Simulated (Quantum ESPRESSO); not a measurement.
# GaAs: band edges, effective masses and transport, part 4 of 6

Wanted: the gap, valleys, effective masses and constant-relaxation-time transport of GaAs.

Quantum ESPRESSO 7.5; DFT PBEsol, scalar-relativistic, plane waves, GBRV ultrasoft pseudopotentials.

So far, gap on the ground-state mesh (eV): step 2 (a first look on a coarse mesh) 0.450; step 3 (relaxation) 0.442. The relaxed cell has a = 5.656 Å (conventional setting).

## 5. Bands over the whole zone

A mesh of 18×18×18 points at fixed density shows where the extrema lie and feeds the interpolation.

Input file nscf.in:

```
&control
  verbosity = 'high'
   calculation = 'nscf'
   prefix = 'x'
   outdir = './tmp'
   pseudo_dir = './pseudo'
/
&system
  nbnd = 20
   ibrav = 0
   nat = 2
   ntyp = 2
   ecutwfc = 45.0
   ecutrho = 270.0
   occupations = 'fixed'
/
&electrons
  diago_full_acc = .true.
  diago_thr_init = 1.0d-9
   conv_thr = 1.0d-12
   mixing_beta = 0.7
   electron_maxstep = 100
/
ATOMIC_SPECIES
 Ga     69.7230  Ga.upf
 As     74.9216  As.upf
CELL_PARAMETERS angstrom
     0.000000000    2.827987136    2.827987136
     2.827987136    0.000000000    2.827987136
     2.827987136    2.827987136    0.000000000
ATOMIC_POSITIONS crystal
 Ga     0.000000000   0.000000000   0.000000000
 As     0.250000000   0.250000000   0.250000000
K_POINTS automatic
 18 18 18 0 0 0
```

Started as:

```sh
$ OMP_NUM_THREADS=1 mpirun -n 8 pw.x -nk 8 -in nscf.in > nscf.out
```

Output:

```text
[banner, memory and clock lines left out]
Program PWSCF v.7.5

     Atomic positions and unit cell read from directory:
     ./tmp/x.save/

     Message from routine setup:
     using ibrav=0 with symmetry is DISCOURAGED, use correct ibrav instead

     G-vector sticks info

     bravais-lattice index     =            0
     lattice parameter (alat)  =       7.5577  a.u.
     unit-cell volume          =     305.2523 (a.u.)^3
     number of atoms/cell      =            2
     number of atomic types    =            2
     number of electrons       =        24.00
     number of Kohn-Sham states=           20
     kinetic-energy cutoff     =      45.0000  Ry
     charge density cutoff     =     270.0000  Ry
     Exchange-correlation= SLA  PW   PSX  PSC
                           (   1   4  10   8   0   0   0)

     celldm(1)=   7.557729  celldm(2)=   0.000000  celldm(3)=   0.000000
     celldm(4)=   0.000000  celldm(5)=   0.000000  celldm(6)=   0.000000

     crystal axes: (cart. coord. in units of alat)
               a(1) = (   0.000000   0.707107   0.707107 )
               a(2) = (   0.707107   0.000000   0.707107 )
               a(3) = (   0.707107   0.707107   0.000000 )

     reciprocal axes: (cart. coord. in units 2 pi/alat)
               b(1) = ( -0.707107  0.707107  0.707107 )
               b(2) = (  0.707107 -0.707107  0.707107 )
               b(3) = (  0.707107  0.707107 -0.707107 )

     PseudoPot. # 1 for Ga read from file:
     ./pseudo/Ga.upf
     Pseudo is Ultrasoft + core correction, Zval = 19.0
     Using radial grid of  871 points,  6 beta functions with:
                l(1) =   0
                l(2) =   0
                l(3) =   1
                l(4) =   1
                l(5) =   2
                l(6) =   2
     Q(r) pseudized with  8 coefficients,  rinner =    1.250   1.250   1.250
                                                       1.250   1.250

     PseudoPot. # 2 for As read from file:
     ./pseudo/As.upf
     Pseudo is Ultrasoft + core correction, Zval =  5.0
     Using radial grid of  875 points,  6 beta functions with:
                l(1) =   0
                l(2) =   0
                l(3) =   1
                l(4) =   1
                l(5) =   2
                l(6) =   2
     Q(r) pseudized with  8 coefficients,  rinner =    1.300   1.300   1.300
                                                       1.300   1.300

     atomic species   valence    mass     pseudopotential
     Ga               19.00    69.72300     Ga( 1.00)
     As                5.00    74.92160     As( 1.00)

     24 Sym. Ops. (no inversion) found

   Cartesian axes

     site n.     atom                  positions (alat units)
         1        Ga     tau(   1) = (   0.0000000   0.0000000   0.0000000  )
         2        As     tau(   2) = (   0.3535534   0.3535534   0.3535534  )

   Crystallographic axes

     site n.     atom                  positions (cryst. coord.)
         1        Ga     tau(   1) = (  0.0000000  0.0000000  0.0000000  )
         2        As     tau(   2) = (  0.2500000  0.2500000  0.2500000  )

     number of k points=   195
                       cart. coord. in units 2pi/alat
        k(    1) = (   0.0000000   0.0000000   0.0000000), wk =   0.0003429
        k(    2) = (   0.0392837   0.0392837  -0.0392837), wk =   0.0027435
        k(    3) = (   0.0785674   0.0785674  -0.0785674), wk =   0.0027435
        k(    4) = (   0.1178511   0.1178511  -0.1178511), wk =   0.0027435
        k(    5) = (   0.1571348   0.1571348  -0.1571348), wk =   0.0027435
        k(    6) = (   0.1964186   0.1964186  -0.1964186), wk =   0.0027435
        [...]

                       cryst. coord.
        k(    1) = (   0.0000000   0.0000000   0.0000000), wk =   0.0003429
        k(    2) = (  -0.0000000  -0.0000000   0.0555556), wk =   0.0027435
        k(    3) = (  -0.0000000  -0.0000000   0.1111111), wk =   0.0027435
        k(    4) = (   0.0000000   0.0000000   0.1666667), wk =   0.0027435
        k(    5) = (  -0.0000000  -0.0000000   0.2222222), wk =   0.0027435
        k(    6) = (  -0.0000000  -0.0000000   0.2777778), wk =   0.0027435
        [...]

     Dense  grid:    22995 G-vectors     FFT dimensions: (  40,  40,  40)

     Smooth grid:    12387 G-vectors     FFT dimensions: (  36,  36,  36)

     Dynamical RAM for                 wfc:       0.47 MB

     Dynamical RAM for     wfc (w. buffer):       0.47 MB

     Dynamical RAM for           str. fact:       0.70 MB

     Dynamical RAM for           local pot:       0.00 MB

     Dynamical RAM for          nlocal pot:       0.85 MB

     Dynamical RAM for                qrad:       2.64 MB

     Dynamical RAM for          rho,v,vnew:       2.52 MB

     Dynamical RAM for           G-vectors:       1.41 MB

     Dynamical RAM for          h,s,v(r/c):       0.07 MB

     Dynamical RAM for          <psi|beta>:       0.01 MB

     Dynamical RAM for                 psi:       0.95 MB

     Dynamical RAM for                hpsi:       0.95 MB

     Dynamical RAM for                spsi:       0.95 MB

     Dynamical RAM for      wfcinit/wfcrot:       0.96 MB

     Dynamical RAM for           addusdens:       8.51 MB

     The potential is recalculated from file :
     ./tmp/x.save/charge-density

     Starting wfcs are   16 randomized atomic wfcs +    4 random wfcs

     Band Structure Calculation
     Davidson diagonalization with overlap

     Computing kpt #:     1  of    25 on this pool

     Computing kpt #:     2  of    25 on this pool

     Computing kpt #:     3  of    25 on this pool

     Computing kpt #:     4  of    25 on this pool

     Computing kpt #:     5  of    25 on this pool

     Computing kpt #:     6  of    25 on this pool

     Computing kpt #:     7  of    25 on this pool

     Computing kpt #:     8  of    25 on this pool

     Computing kpt #:     9  of    25 on this pool

     Computing kpt #:    10  of    25 on this pool

     Computing kpt #:    11  of    25 on this pool

     Computing kpt #:    12  of    25 on this pool

     Computing kpt #:    13  of    25 on this pool

     Computing kpt #:    14  of    25 on this pool

     Computing kpt #:    15  of    25 on this pool

     Computing kpt #:    16  of    25 on this pool

     Computing kpt #:    17  of    25 on this pool

     Computing kpt #:    18  of    25 on this pool

     Computing kpt #:    19  of    25 on this pool

     Computing kpt #:    20  of    25 on this pool

     Computing kpt #:    21  of    25 on this pool

     Computing kpt #:    22  of    25 on this pool

     Computing kpt #:    23  of    25 on this pool

     Computing kpt #:    24  of    25 on this pool

     Computing kpt #:    25  of    25 on this pool

     ethr =  1.00E-09,  avg # of iterations = 37.0

     End of band structure calculation

          k = 0.0000 0.0000 0.0000 (  1471 PWs)   bands (ev):

   -86.9822 -86.9822 -86.9822  -7.5956  -7.5956  -7.5956  -7.5151  -7.5151
    -5.6088   7.1401   7.1401   7.1401   7.5820  10.8404  10.8404  10.8404
    14.5729  17.2726  17.2726  18.6231

          k = 0.0393 0.0393-0.0393 (  1516 PWs)   bands (ev):

   -86.9831 -86.9826 -86.9826  -7.5986  -7.5949  -7.5949  -7.5152  -7.5152
    -5.5720   6.3901   7.0873   7.0873   8.1733  10.8890  10.9192  10.9192
    14.7978  16.9555  16.9555  18.4038

          k = 0.0786 0.0786-0.0786 (  1528 PWs)   bands (ev):

   -86.9832 -86.9828 -86.9828  -7.6070  -7.5927  -7.5927  -7.5153  -7.5153
    -5.4631   5.4015   6.9468   6.9468   8.6254  11.1267  11.1267  11.1578
    15.3709  16.4793  16.4793  17.9989

          k = 0.1179 0.1179-0.1179 (  1537 PWs)   bands (ev):

   -86.9833 -86.9829 -86.9829  -7.6192  -7.5896  -7.5896  -7.5153  -7.5153
    -5.2864   4.4016   6.7574   6.7574   8.7158  11.3905  11.3905  11.7578
    15.9603  16.1477  16.1477  17.8550

     [... levels at further points cut ...]
          k =-0.7071 0.3143-0.0000 (  1568 PWs)   bands (ev):

   -86.9836 -86.9836 -86.9833  -7.6972  -7.5636  -7.5502  -7.5269  -7.5103
    -3.0336   0.4781   3.5971   3.7808  11.4084  11.4975  12.8863  13.3499
    18.1556  19.3843  20.3980  20.8635

     highest occupied, lowest unoccupied level (ev):     7.1401    7.5820

     XML data file, pseudopotentials, collected wavefunctions
```

It took 5.7 s on 8 MPI ranks of AMD EPYC 9B45 (Zen 5), shared host; peak memory 0.08 GiB.

This step gave:

| Item | Value |
| --- | --- |
| gap on the band mesh | 0.4419 eV |

## 6. Bands along a path

The levels are followed along a path through the zone.

A path through the symmetry points, for the eye.

bands.in, as its differences from nscf.in of step 5:

```diff
@@ -2,3 +2,3 @@
   verbosity = 'high'
-   calculation = 'nscf'
+   calculation = 'bands'
    prefix = 'x'
@@ -33,3 +33,12 @@
  As     0.250000000   0.250000000   0.250000000
-K_POINTS automatic
- 18 18 18 0 0 0
+K_POINTS crystal
+ 50
+   0.000000000  0.000000000  0.000000000 1
+  -0.062500000 -0.062500000  0.000000000 1
+  -0.125000000 -0.125000000  0.000000000 1
+  -0.187500000 -0.187500000  0.000000000 1
+  -0.250000000 -0.250000000  0.000000000 1
+  -0.312500000 -0.312500000  0.000000000 1
+  -0.375000000 -0.375000000  0.000000000 1
+  -0.437500000 -0.437500000  0.000000000 1
+      [... 42 more points cut here ...]
```

Started as:

```sh
$ OMP_NUM_THREADS=1 mpirun -n 8 pw.x -nk 8 -in bands.in > bands.out
```

Output:

```text
[banner, memory and clock lines left out]
Program PWSCF v.7.5

     Atomic positions and unit cell read from directory:
     ./tmp/x.save/

     Message from routine setup:
     using ibrav=0 with symmetry is DISCOURAGED, use correct ibrav instead

     G-vector sticks info

     bravais-lattice index     =            0
     lattice parameter (alat)  =       7.5577  a.u.
     unit-cell volume          =     305.2523 (a.u.)^3
     number of atoms/cell      =            2
     number of atomic types    =            2
     number of electrons       =        24.00
     number of Kohn-Sham states=           20
     kinetic-energy cutoff     =      45.0000  Ry
     charge density cutoff     =     270.0000  Ry
     Exchange-correlation= SLA  PW   PSX  PSC
                           (   1   4  10   8   0   0   0)

     celldm(1)=   7.557729  celldm(2)=   0.000000  celldm(3)=   0.000000
     celldm(4)=   0.000000  celldm(5)=   0.000000  celldm(6)=   0.000000

     crystal axes: (cart. coord. in units of alat)
               a(1) = (   0.000000   0.707107   0.707107 )
               a(2) = (   0.707107   0.000000   0.707107 )
               a(3) = (   0.707107   0.707107   0.000000 )

     reciprocal axes: (cart. coord. in units 2 pi/alat)
               b(1) = ( -0.707107  0.707107  0.707107 )
               b(2) = (  0.707107 -0.707107  0.707107 )
               b(3) = (  0.707107  0.707107 -0.707107 )

     PseudoPot. # 1 for Ga read from file:
     ./pseudo/Ga.upf
     Pseudo is Ultrasoft + core correction, Zval = 19.0
     Using radial grid of  871 points,  6 beta functions with:
                l(1) =   0
                l(2) =   0
                l(3) =   1
                l(4) =   1
                l(5) =   2
                l(6) =   2
     Q(r) pseudized with  8 coefficients,  rinner =    1.250   1.250   1.250
                                                       1.250   1.250

     PseudoPot. # 2 for As read from file:
     ./pseudo/As.upf
     Pseudo is Ultrasoft + core correction, Zval =  5.0
     Using radial grid of  875 points,  6 beta functions with:
                l(1) =   0
                l(2) =   0
                l(3) =   1
                l(4) =   1
                l(5) =   2
                l(6) =   2
     Q(r) pseudized with  8 coefficients,  rinner =    1.300   1.300   1.300
                                                       1.300   1.300

     atomic species   valence    mass     pseudopotential
     Ga               19.00    69.72300     Ga( 1.00)
     As                5.00    74.92160     As( 1.00)

     24 Sym. Ops. (no inversion) found

   Cartesian axes

     site n.     atom                  positions (alat units)
         1        Ga     tau(   1) = (   0.0000000   0.0000000   0.0000000  )
         2        As     tau(   2) = (   0.3535534   0.3535534   0.3535534  )

   Crystallographic axes

     site n.     atom                  positions (cryst. coord.)
         1        Ga     tau(   1) = (  0.0000000  0.0000000  0.0000000  )
         2        As     tau(   2) = (  0.2500000  0.2500000  0.2500000  )

     number of k points=    50
                       cart. coord. in units 2pi/alat
        k(    1) = (   0.0000000   0.0000000   0.0000000), wk =   0.0400000
        k(    2) = (   0.0000000   0.0000000  -0.0883883), wk =   0.0400000
        k(    3) = (   0.0000000   0.0000000  -0.1767767), wk =   0.0400000
        k(    4) = (   0.0000000   0.0000000  -0.2651650), wk =   0.0400000
        k(    5) = (   0.0000000   0.0000000  -0.3535534), wk =   0.0400000
        k(    6) = (  -0.0000000  -0.0000000  -0.4419417), wk =   0.0400000
        [...]

                       cryst. coord.
        k(    1) = (   0.0000000   0.0000000   0.0000000), wk =   0.0400000
        k(    2) = (  -0.0625000  -0.0625000   0.0000000), wk =   0.0400000
        k(    3) = (  -0.1250000  -0.1250000   0.0000000), wk =   0.0400000
        k(    4) = (  -0.1875000  -0.1875000   0.0000000), wk =   0.0400000
        k(    5) = (  -0.2500000  -0.2500000   0.0000000), wk =   0.0400000
        k(    6) = (  -0.3125000  -0.3125000  -0.0000000), wk =   0.0400000
        [...]

     Dense  grid:    22995 G-vectors     FFT dimensions: (  40,  40,  40)

     Smooth grid:    12387 G-vectors     FFT dimensions: (  36,  36,  36)

     Dynamical RAM for                 wfc:       0.47 MB

     Dynamical RAM for     wfc (w. buffer):       0.47 MB

     Dynamical RAM for           str. fact:       0.70 MB

     Dynamical RAM for           local pot:       0.00 MB

     Dynamical RAM for          nlocal pot:       0.85 MB

     Dynamical RAM for                qrad:       2.64 MB

     Dynamical RAM for          rho,v,vnew:       2.52 MB

     Dynamical RAM for           G-vectors:       1.41 MB

     Dynamical RAM for          h,s,v(r/c):       0.07 MB

     Dynamical RAM for          <psi|beta>:       0.01 MB

     Dynamical RAM for                 psi:       0.95 MB

     Dynamical RAM for                hpsi:       0.95 MB

     Dynamical RAM for                spsi:       0.95 MB

     Dynamical RAM for      wfcinit/wfcrot:       0.96 MB

     Dynamical RAM for           addusdens:       8.51 MB

     The potential is recalculated from file :
     ./tmp/x.save/charge-density

     Starting wfcs are   16 randomized atomic wfcs +    4 random wfcs

     Band Structure Calculation
     Davidson diagonalization with overlap

     Computing kpt #:     1  of     7 on this pool

     Computing kpt #:     2  of     7 on this pool

     Computing kpt #:     3  of     7 on this pool

     Computing kpt #:     4  of     7 on this pool

     Computing kpt #:     5  of     7 on this pool

     Computing kpt #:     6  of     7 on this pool

     Computing kpt #:     7  of     7 on this pool

     ethr =  1.00E-09,  avg # of iterations = 38.6

     End of band structure calculation

          k = 0.0000 0.0000 0.0000 (  1471 PWs)   bands (ev):

   -86.9822 -86.9822 -86.9822  -7.5956  -7.5956  -7.5956  -7.5151  -7.5151
    -5.6088   7.1401   7.1401   7.1401   7.5820  10.8404  10.8404  10.8404
    14.5729  17.2726  17.2726  18.6231

          k = 0.0000 0.0000-0.0884 (  1519 PWs)   bands (ev):

   -86.9832 -86.9826 -86.9826  -7.6017  -7.5938  -7.5938  -7.5158  -7.5146
    -5.5468   6.2147   6.9406   6.9406   8.4951  10.6150  11.1162  11.1162
    14.9397  16.3589  17.3370  18.7578

          k = 0.0000 0.0000-0.1768 (  1531 PWs)   bands (ev):

   -86.9832 -86.9829 -86.9829  -7.6176  -7.5886  -7.5886  -7.5181  -7.5132
    -5.3640   5.1211   6.4770   6.4770   9.4598  10.1660  11.8066  11.8066
    15.0930  15.9123  17.5300  19.1634

          k = 0.0000 0.0000-0.2652 (  1535 PWs)   bands (ev):

   -86.9832 -86.9829 -86.9829  -7.6389  -7.5807  -7.5807  -7.5220  -7.5110
    -5.0691   4.0534   5.9418   5.9418   9.4769  10.3184  12.7138  12.7138
    14.3596  17.1128  17.8510  19.8424

     [... levels at further points cut ...]
          k = 0.0000 0.0000-0.7071 (  1588 PWs)   bands (ev):

   -86.9838 -86.9837 -86.9837  -7.7098  -7.5455  -7.5455  -7.5415  -7.5017
    -3.0913   0.2960   4.4502   4.4502   8.4920   8.7119  17.2922  17.2922
    18.0071  20.3870  20.5171  20.5171

     XML data file, pseudopotentials, collected wavefunctions
```

Elapsed: 2.8 s, on 8 MPI ranks; peak memory 0.09 GiB.

The electronic bands at the labelled points (eV, zero at the Fermi or highest occupied level of the dense run; v1 is the highest filled band, c1 the lowest empty one):

| point | v3 | v2 | v1 | c1 | c2 | c3 | c4 |
| --- | --- | --- | --- | --- | --- | --- | --- |
| Γ | 0.00 | 0.00 | 0.00 | 0.44 | 3.70 | 3.70 | 3.70 |
| halfway | -4.11 | -1.70 | -1.70 | 1.90 | 3.20 | 6.59 | 6.59 |
| X | -6.84 | -2.69 | -2.69 | 1.35 | 1.57 | 10.15 | 10.15 |
| halfway | -6.79 | -3.23 | -2.58 | 1.55 | 2.49 | 9.16 | 9.40 |
| U | -6.66 | -3.90 | -2.27 | 1.87 | 4.57 | 7.90 | 8.04 |
| jump to K | -6.66 | -3.90 | -2.27 | 1.87 | 4.57 | 7.90 | 8.04 |
| halfway | -4.58 | -2.47 | -0.68 | 2.65 | 4.68 | 4.78 | 5.57 |
| Γ | 0.00 | 0.00 | 0.00 | 0.44 | 3.70 | 3.70 | 3.70 |
| halfway | -4.17 | -0.68 | -0.68 | 1.38 | 4.57 | 4.57 | 5.88 |
| L | -6.67 | -1.14 | -1.14 | 0.93 | 4.59 | 4.59 | 7.61 |
| halfway | -6.51 | -3.26 | -1.95 | 2.98 | 4.08 | 6.31 | 7.63 |
| W | -6.66 | -3.57 | -3.38 | 4.59 | 4.63 | 5.36 | 5.95 |
| halfway | -6.76 | -3.17 | -3.07 | 2.46 | 2.69 | 8.10 | 8.30 |
| X | -6.84 | -2.69 | -2.69 | 1.35 | 1.57 | 10.15 | 10.15 |

The electronic bands as a text plot (rows in eV, shown from -6.8 to 3.7 only):

```
    3.5 |++                          +++               +    +
    3.0 |  +++++        +                             +
    2.6 |       ++     +    +++++                    +       +
    2.2 |  +++    +        +     ++++                         +
    1.7 |     ++++ ++++++++              +++        +          ++
    1.3 | +       +++++              +  +   +++   ++            +
    0.8 |                                      +++
    0.4 |+                            ++
    0.0 |**                        ********
   -0.5 |  **                   ***        **
   -0.9 | *                   **   ***  *    ****
   -1.4 |    *              **                   ****
   -1.8 |     **           *     **      **          **
   -2.2 |  **   ***      **        **               *  *
   -2.7 |          ******       *                    *  *      **
   -3.1 |    *         *      **           *          *  *  ***
   -3.5 |               *   **   **                    ******
   -4.0 |     **         ***                *
   -4.4 |                       *
   -4.9 |       **
   -5.3 |                     **             **
   -5.7 |         *                            *
   -6.2 |                   **
   -6.6 |          *********                    *****************
         Γ           X  U|K            Γ         L        W     X
```

On this path the gap is direct, 0.44 eV, with the valence top at Γ and the conduction bottom at Γ.

(Part 4 of 6 ends here.)

[Launcher and loader lines and one remark on files are left out of these logs.]

[Logs are printed without paths, hosts, clocks, repeated set-up lines and the standing remarks that a program may print on its own settings, such as how far it seeks lower states.]

[Hosts, paths, dates, database ids (printed as entryN), source tags and the programs' standing remarks are cut or masked in the printed files.]
